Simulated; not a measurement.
# AgBi2 (built on the sites of a database entry of In2Au): phonon inputs changed

Aim: a phonon run on AgBi2 (built on the sites of a database entry of In2Au) at the usual settings, then tests of other inputs against it.

Calculated with an electronic-structure code; DFT PBEsol, scalar-relativistic, plane waves, PAW.

The structure was built from a prototype and need not be the compound's stable phase.

### Step 1. The structure

It takes space group Fm-3m (No. 225, cubic). The conventional cell has a = 6.965 Å, b = 6.965 Å, c = 6.965 Å, α = 90.00°, β = 90.00°, γ = 90.00°. Nearest to Bi lie 4 Ag at 3.02 Å. Nearest to Ag lie 8 Bi at 3.02 Å. Farther neighbours are not listed.

### Step 2. Linear response at the zone centre

The cell comes from relaxations at this level that are not shown. The zone centre comes first: it holds the modes that light can see, as far as symmetry allows. No field response is asked, since the mesh shows no gap.

File input.yaml:

```yaml
crystal:
  lattice:
    - [0.0, 3.4825628556, 3.4825628556]
    - [3.4825628556, 0.0, 3.4825628556]
    - [3.4825628556, 3.4825628556, 0.0]
  atoms:
    - { symbol: Bi, position: [0.25, 0.25, 0.25] }
    - { symbol: Bi, position: [0.75, 0.75, 0.75] }
    - { symbol: Ag, position: [0.0, 0.0, 0.0] }
kpoints:
  mp_grid: { grid: [10, 10, 10] }
hamiltonian:
  xc: pbesol
scf:
  occupations: { method: methfessel_paxton, width: 0.15 }
output:
  eigenvalues: true
phonons:
  method: dfpt
```

Run with:

```sh
> dft run input.yaml --threads 8 --pin off --max-ram 14336MiB --backend cpu --events-out ev --progress --plain --runs-dir out
```

Numbers of over 12 decimals in the logs are rounded to 6 here.

Output:

```text
zone centre: on kpoints.mp_grid the ground state, and the responses unless they are solved on pairs of k-points, stand on 102 of the mesh's 1000 k-points, reduced under 8 symmetry operations, with k and −k counted as one. Each operation leaves every solved displacement unchanged or reverses it
Engine: dft, aarch64-unknown-linux-gnu
Pseudopotentials: kind: paw
Pseudopotential: Bi, paw, valence charge 15, recommended cutoff 420 eV (normal), Bi.paw
Pseudopotential: Ag, paw, valence charge 19, recommended cutoff 420 eV (normal), Ag.paw
Functional definition: PBEsol
  exchange = pbesol_x
  correlation = pbesol_c
Crystal: 3 atoms, lattice volume = 84.475 Å³
Basis set: ecut = 420 eV, 1639 PW (Γ), exchange–correlation on 72×72×72 points (8 copies of the dense FFT grid, shifted against one another)
Bands: 30, of which v1, the nominal top of the filled ones, is band 25 counted from 1 (24 counted from 0)
Symmetry: 48 space group operations
k-points: 102 of 1000 (irreducible under 8 space group operations, time reversal used)
Non-local potential: Bi, projectors of the file, l = 0: 2, l = 1: 2, l = 2: 2, l = 3: 2
Non-local potential: Ag, projectors of the file, l = 0: 3, l = 1: 2, l = 2: 2, l = 3: 1
PAW form: soft (Blöchl's): semilocal exchange-correlation on the pseudo side does not see the compensation charge
PAW frozen core: Bi, regenerated for the run's functional, and the local potential with it (the file was generated under x = pbe(κ = 0.804, μ = 0.219515), c = pbe(β = 0.066725))
PAW frozen core: Ag, regenerated for the run's functional, and the local potential with it (the file was generated under x = pbe(κ = 0.804, μ = 0.219515), c = pbe(β = 0.066725))
PAW one-centre angular grid: Bi, 590 points (default); XC on 64 Gauss nodes
PAW one-centre angular grid: Ag, 590 points (default); XC on 64 Gauss nodes
Initial density: superposition of atomic densities (neutral atoms: chi_scale 0, normalization atom), corrected by the library's trained network
Initial wavefunctions: pseudopotential atomic-orbital guess
Functional: x = pbesol(κ = 0.804, μ = 0.123457), c = pbesol(β = 0.046)
SCF iter   1: F=—  HF=-32006.130063 eV  |F-HF|=—  |Δ(HF+E_count)|=         —  Δρ=7.41e-3  dr2=5.11e-2  ethr=1.77e-3  ⟨swp⟩=6.0  Hψ=12129  notcnv=0
preconditioner: auto → LDOS  [metal: Δε(μ)=0.011 eV  Ē_g=17.451 eV  σ=0.150 eV  W_gap=0.06  n_scr=14 (ndim 8)  ℏωp=25.9 eV  f_vac=0.045  D(μ)=2.14/eV (n_scr^D=14)  β→1.0]
SCF iter   2: F=—  HF=-32006.124344 eV  |F-HF|=—  |Δ(HF+E_count)|=   5.72e-3  S|Δr|=    0.00e0  Δρ=5.39e-3  dr2=1.61e-2  ethr=1.04e-4  ⟨swp⟩=2.0  Hψ=6394  notcnv=0
SCF iter   3: F=—  HF=-32006.119465 eV  |F-HF|=—  |Δ(HF+E_count)|=   4.88e-3  S|Δr|=    0.00e0  Δρ=8.03e-4  dr2=6.44e-4  ethr=3.30e-5  ⟨swp⟩=2.0  Hψ=5395  notcnv=0
SCF iter   4: F=—  HF=-32006.119333 eV  |F-HF|=—  |Δ(HF+E_count)|=   1.32e-4  S|Δr|=    0.00e0  Δρ=8.31e-5  dr2=1.00e-5  ethr=1.31e-6  ⟨swp⟩=2.0  Hψ=3755  notcnv=0
SCF iter   5: F=—  HF=-32006.119330 eV  |F-HF|=—  |Δ(HF+E_count)|=   2.39e-6  S|Δr|=    0.00e0  Δρ=1.07e-5  dr2=7.84e-8  ethr=2.04e-8  ⟨swp⟩=2.0  Hψ=3719  notcnv=0
SCF iter   6: F=—  HF=-32006.119330 eV  |F-HF|=—  |Δ(HF+E_count)|=   1.32e-7  S|Δr|=    0.00e0  Δρ=3.48e-6  dr2=1.02e-8  ethr=1.60e-10  ⟨swp⟩=2.1  Hψ=5492  notcnv=0
SCF iter   7: F=—  HF=-32006.119330 eV  |F-HF|=—  |Δ(HF+E_count)|=   3.58e-9  S|Δr|=    0.00e0  Δρ=6.23e-7  dr2=3.10e-10  ethr=2.07e-11  ⟨swp⟩=2.0  Hψ=5050  notcnv=0
SCF iter   8: F=-32006.119330 eV  HF=-32006.119330 eV  |F-HF|=3.64e-12  |Δ(HF+E_count)|=  9.46e-11  S|Δr|=    0.00e0  Δρ=9.12e-8  dr2=9.71e-12  ethr=1.00e-12  ⟨swp⟩=8.4  Hψ=18326  notcnv=0
SCF 1 converged in 8 iterations: F = -32006.119330 eV  dr2 = 9.71e-12
  greatest PAW one-centre occupation: 1.001 electrons in one spin orbital (limit 2), on the Ag atom at site 2 (counted from 0), in its partial waves of l = 0
DFPT response loops at Γ: preconditioner auto → Kerker (q_TF=auto, 2.492 Å⁻¹) (partly filled bands, converged f_vac=0.043); β = 1.00, the filter's whole step (`scf.mixing.beta` (0.50) is not read by the response loops under this deck's `scf.mixing.preconditioner`; to damp them name `kerker` or `kerker_dos`, under which they read `scf.mixing.beta`, and type it under 1.00, their step now; both keys bind the ground state too); Broyden in place of MSR1
SCF converged after 8 iterations
Stability not checked: this state was not tested for a lower state beside it, because cold or Methfessel-Paxton smearing, or corrected tetrahedra, fill the levels in a way that the test cannot read (fill_not_monotonic; see scf.lower_state_search)
Free energy (F): -32006.119330 eV
Harris-Foulkes:  -32006.119330 eV  (|F-HF|=3.64e-12)
Internal energy: -32006.114960 eV  (E = F + TS)
E sigma→0 (E₀):  -32006.118238 eV
Entropy (-TS):   -0.004370 eV (-1.457 meV/atom)
Fermi energy:    11.900272 eV
--- Per-component energies (eV) ---
  E_band       = -509.471621
  E_kinetic    = 1132.632991
  E_local      = -6083.880859  (includes V_loc(G=0)·N_el)
  E_nonlocal   = 1205.824801
  E_hartree    = 2372.034707
  E_xc         = -484.812449
  E_vxc        = -523.363807  (∫ρ·V_xc dr)
  E_paw        = -24852.884117  (= ΣΔE_a)
  E_vpaw       = -984.753700  (= ΣTr[D̂ρ^β])
  E_aug_tail   = -0.000646  (compensation charges beyond the density's cutoff)
  E_ewald      = -5295.531632
  E_core_change = 0.502244  (= ΣΔE_core)
  E_smearing   = -0.004370  (= −TS)
  E_closure    = 0.000000  (closes the sum)
  Σ components = -32006.119330   (vs F -32006.119330, Δ=0.00e0)
--- Band table (eV; the first three rows and the last of 102) ---
  k-point 0: bands = [... 21 lower, 11.2874, 11.2874, 11.2874, 13.0221, 13.0221, 13.0221, 14.0251, 15.2746, ... 1 higher]
  k-point 1: bands = [... 21 lower, 10.8169, 11.1833, 11.1833, 12.4259, 12.9158, 12.9158, 14.8478, 15.4522, ... 1 higher]
  k-point 2: bands = [... 21 lower, 9.9388, 10.9384, 10.9384, 11.8026, 12.6340, 12.6340, 15.1214, 15.9893, ... 1 higher]
  k-point 101: bands = [... 21 lower, 7.1544, 8.1659, 10.3010, 12.1180, 14.6245, 15.5625, 16.1867, 16.5124, ... 1 higher]
--- Phonons (Γ-DFPT): 2 representative perturbations + reference, on 102 of 1000 k-points (Σ response iterations 6) ---
  k mesh reduced under 8 symmetry operations, with k and −k counted as one. Each operation leaves every solved displacement unchanged or reverses it
  ASR residual: 2.470e-5 → 0.000e0 eV/Å²; symmetrization residual: 1.098e-4 eV/Å²
  ASR residual per site (eV/Å²): 9.43e-6 9.43e-6 2.47e-5
  Γ frequencies (cm⁻¹): 0.00 0.00 0.00 72.73 72.73 72.73 102.32 102.32 102.32
  non-analytic LO–TO correction: not included (Born effective charges unavailable; polar crystals: no LO–TO splitting at Γ)
```

It took 12 s on 8 threads of Arm Neoverse V2, shared host; peak memory 1.2 GiB; 82 s of CPU time.

The column dr2 measures how far the density is from self-consistency, as an energy; F and HF (Harris–Foulkes) agree once it is small.

Numbers from this step:

- volume per atom: 28.16 Å³
- gap on the k-mesh: 0 eV
- sum-rule residual before enforcement: 2.47e-5 eV/Å²
- point group: m-3m
- highest optical mode at the zone centre (no LO-TO term): 102.3 cm⁻¹
- lowest optical zone-centre mode: 72.73 cm⁻¹

Patterns of degenerate modes are one choice out of their space. Modes at Γ, with each element's share of the kinetic energy:

```csv
mode,frequency (cm⁻¹),symmetry,Bi %,Ag %
1,0.0,acoustic,79,21
2,0.0,acoustic,79,21
3,0.0,acoustic,79,21
4,72.7,T2g,100,0
5,72.7,T2g,100,0
6,72.7,T2g,100,0
7,102.3,T1u,21,79
8,102.3,T1u,21,79
9,102.3,T1u,21,79
```

Displacements in mode 4 (72.7 cm⁻¹), the largest set to 1:
```
Bi1  0.00  1.00 -0.38
Bi2  0.00 -1.00  0.38
Ag3  0.00  0.00  0.00
```

Displacements in mode 7 (102.3 cm⁻¹), the largest set to 1:
```
Bi1  0.00 -0.26  0.23
Bi2  0.00 -0.26  0.23
Ag3  0.00  1.00 -0.89
```

Before it was imposed, the acoustic sum rule was missed by 2.5e-5 eV/Å². Small misses are needed for a sound result but don't prove that mesh and cutoff are converged. The lowest optical mode is real, 72.7 cm⁻¹.

### Step 3. The dispersion

Stability and thermal properties need the whole zone. Linear response on a 2×2×2 q mesh gives force constants as far as a supercell of that size would.

Changes to input.yaml since step 2:

```diff
@@ -19 +19,8 @@
   method: dfpt
+  qmesh: [2, 2, 2]
+  temperatures: { t_max: 1000, t_step: 50 }
+  qpath:
+    path:
+      - [[0.0, 0.0, 0.0], [0.5, 0.0, 0.5], [0.625, 0.25, 0.625]]
+      - [[0.375, 0.375, 0.75], [0.0, 0.0, 0.0], [0.5, 0.5, 0.5], [0.5, 0.25, 0.75], [0.5, 0.0, 0.5]]
+    npoints: 10
```

Output:

```text
[...]
Crystal: 3 atoms, lattice volume = 84.475 Å³
Basis set: ecut = 420 eV, 1639 PW (Γ), exchange–correlation on 72×72×72 points (8 copies of the dense FFT grid, shifted against one another)
Bands: 30, of which v1, the nominal top of the filled ones, is band 25 counted from 1 (24 counted from 0)
Symmetry: 48 space group operations
k-points: 47 of 1000
[...]
SCF iter   1: F=—  HF=-32006.130030 eV  |F-HF|=—  |Δ(HF+E_count)|=         —  Δρ=7.42e-3  dr2=5.12e-2  ethr=1.77e-3  ⟨swp⟩=6.0  Hψ=5577  notcnv=0
[...]
SCF iter   9: F=-32006.119330 eV  HF=-32006.119330 eV  |F-HF|=3.64e-12  |Δ(HF+E_count)|=    0.00e0  S|Δr|=    0.00e0  Δρ=1.55e-8  dr2=2.94e-13  ethr=1.00e-12  ⟨swp⟩=9.0  Hψ=7443  notcnv=0
SCF 1 converged in 9 iterations: F = -32006.119330 eV  dr2 = 2.94e-13
[...]
phonons: the bands overlap, so this run is a metal and interpolates without the dipole-dipole term. If the crystal is really an insulator or semiconductor, its LO-TO splitting is missing
NSCF: frozen V_eff on 47 k-points
WARN: eigensolver did not converge (k=24): 1 band(s) unlocked after 20 sweeps at ethr=1.84e-12 eV (storage-precision floor; scheduled 1.00e-12 eV) (lowest unlocked band 29, counted from 0; max residual 6.03e-6 eV among the unlocked bands, 6.03e-6 eV over every band; other slots of this pass that fall short are told together in one closing line; warning suppressed until the next SCF loop or pass starts)
WARN: eigensolver did not converge in 2 slots of this pass, the one above among them; of largest residual over every band (k=27): 1 band(s) unlocked (lowest unlocked band 29, counted from 0; max residual 2.93e-5 eV among the unlocked bands, 2.93e-5 eV over every band); of lowest unlocked band (k=24): band 29
[...]
DFPT response loops at q = (0, 0, 0) (fractional): preconditioner auto → Kerker (q_TF=auto, 2.492 Å⁻¹) (partly filled bands, converged f_vac=0.043); β = 1.00, the filter's whole step (`scf.mixing.beta` (0.50) is not read by the response loops under this deck's `scf.mixing.preconditioner`; to damp them name `kerker` or `kerker_dos`, under which they read `scf.mixing.beta`, and type it under 1.00, their step now; both keys bind the ground state too); Broyden in place of MSR1
[...]
SCF converged after 9 iterations
[...]
Free energy (F): -32006.119330 eV
[...]
Internal energy: -32006.114960 eV  (E = F + TS)
E sigma→0 (E₀):  -32006.118238 eV
Entropy (-TS):   -0.004370 eV (-1.457 meV/atom)
Fermi energy:    11.900271 eV
[...]
--- Band table (eV; the first three rows and the last of 47) ---
  k-point 0: bands = [... 21 lower, 11.2874, 11.2874, 11.2874, 13.0221, 13.0221, 13.0221, 14.0251, 15.2746, ... 1 higher]
  k-point 1: bands = [... 21 lower, 10.8169, 11.1833, 11.1833, 12.4259, 12.9158, 12.9158, 14.8477, 15.4522, ... 1 higher]
  k-point 2: bands = [... 21 lower, 9.9388, 10.9384, 10.9384, 11.8026, 12.6340, 12.6340, 15.1214, 15.9893, ... 1 higher]
  k-point 46: bands = [... 21 lower, 7.1544, 8.1659, 10.3010, 12.1180, 14.6245, 15.5625, 16.1867, 16.5124, ... 1 higher]
--- Phonons (Γ-DFPT): 2 representative perturbations + reference (Σ response iterations 6) ---
  ASR residual: 4.383e-5 → 0.000e0 eV/Å²; symmetrization residual: 1.102e-4 eV/Å²
  ASR residual per site (eV/Å²): 4.28e-5 4.28e-5 4.38e-5
  Γ frequencies (cm⁻¹): 0.00 0.00 0.00 72.73 72.73 72.73 102.32 102.32 102.32
--- Phonons (arbitrary-q DFPT): 3 irreducible q on the 2×2×2 mesh ---
  q = [0.0000, 0.0000, 0.0000] (star 1, of the zone-centre solve; hermiticity 6.68e-5, symmetrization 4.03e-12): -0.00 -0.00 0.00 72.73 72.73 72.73 102.32 102.32 102.32
  q = [0.0000, 0.0000, -0.5000] (star 4, 2 solved perturbations on 282 of 1000 k-point pairs; hermiticity 5.25e-6, symmetrization 5.92e-12): 38.28 38.28 59.45 68.20 68.20 84.34 105.30 111.36 111.36
  q = [0.0000, -0.5000, -0.5000] (star 3, 4 solved perturbations in 546 linear systems a pass and spin channel, the states on 171 of 1000 k-point pairs; hermiticity 5.49e-5, symmetrization 1.41e-12): 46.04 46.04 49.13 49.13 56.80 92.50 94.26 101.55 101.55
  sum rule: each row above includes the acoustic sum rule's correction from the zone centre's row sums; it moved no ω² by more than (0.33 cm⁻¹)²
  mesh force constants: q→R imaginary residual 3.24e-17; ASR residual 4.383e-5 → 0.000e0 eV/Å²; symmetrization residual 2.220e-15 eV/Å²
  interpolated dispersion: 62 rows × 9 modes
  density of states and harmonic sums: on the 16×16×16 q-mesh, interpolated from the force constants of a 2×2×2 supercell (no non-analytic term)
  largest difference from the sums on the solved wave vectors: F 9.98e-2 eV, S 1.32e-4 and C_V 3.23e-5 eV/K
  zero-point energy: 0.040774 eV/cell   skipped modes (ω ≤ 0): 3   left out of the sums: 8.14e-5 of the cell's modes: C_V's classical limit lies that fraction below 3 k_B per atom; for a crystal, a wire or a layer, F and S can be off by more, and a phonons.interpolated_qmesh denser along its periods is the remedy for the sampling
```

It took 54 s on 8 threads; peak memory 2.1 GiB; 6.8 min of CPU time.

Numbers from this step:

* sum-rule residual before enforcement: 4.38e-5 eV/Å²
* lowest frequency on the path: 0 cm⁻¹
* highest frequency on the path or at a solved wavevector: 111.4 cm⁻¹
* mean frequency: 73.1 cm⁻¹
* Debye temperature (second moment): 144 K
* logarithmic mean frequency: 68 cm⁻¹
* lowest mode on the q mesh (acoustic modes at Γ apart): 38.28 cm⁻¹
* zero-point energy per atom: 13.59 meV
* heat capacity at 300 K: 24.66 J/(mol atoms K)
* vibrational entropy at 300 K: 53.01 J/(mol atoms K)

Frequencies (cm⁻¹) solved at each irreducible wavevector; negative means imaginary. Frequencies by wavevector, by row:

```csv
q in reciprocal lattice units,star,mode 1,mode 2,mode 3,mode 4,mode 5,mode 6,mode 7,mode 8,mode 9
0 0 0,1,0,0,0,72.7,72.7,72.7,102.3,102.3,102.3
0 0 -0.5,4,38.3,38.3,59.5,68.2,68.2,84.3,105.3,111.4,111.4
0 -0.5 -0.5,3,46,46,49.1,49.1,56.8,92.5,94.3,101.5,101.5
```

Symmetry leaves 3 wavevectors to solve. The lowest mode among them, the acoustic zeros apart, lies at q = (0, 0, -0.5) and is real, 38.3 cm⁻¹.

(Continued in part 2 of 2.)

[Logs are printed without paths, hosts, clocks, repeated set-up lines and the standing remarks that a program may print on its own settings, such as how far it seeks lower states.]

[Hosts, paths, dates, database ids (printed as entryN), source tags and the programs' standing remarks are cut or masked in the printed files.]
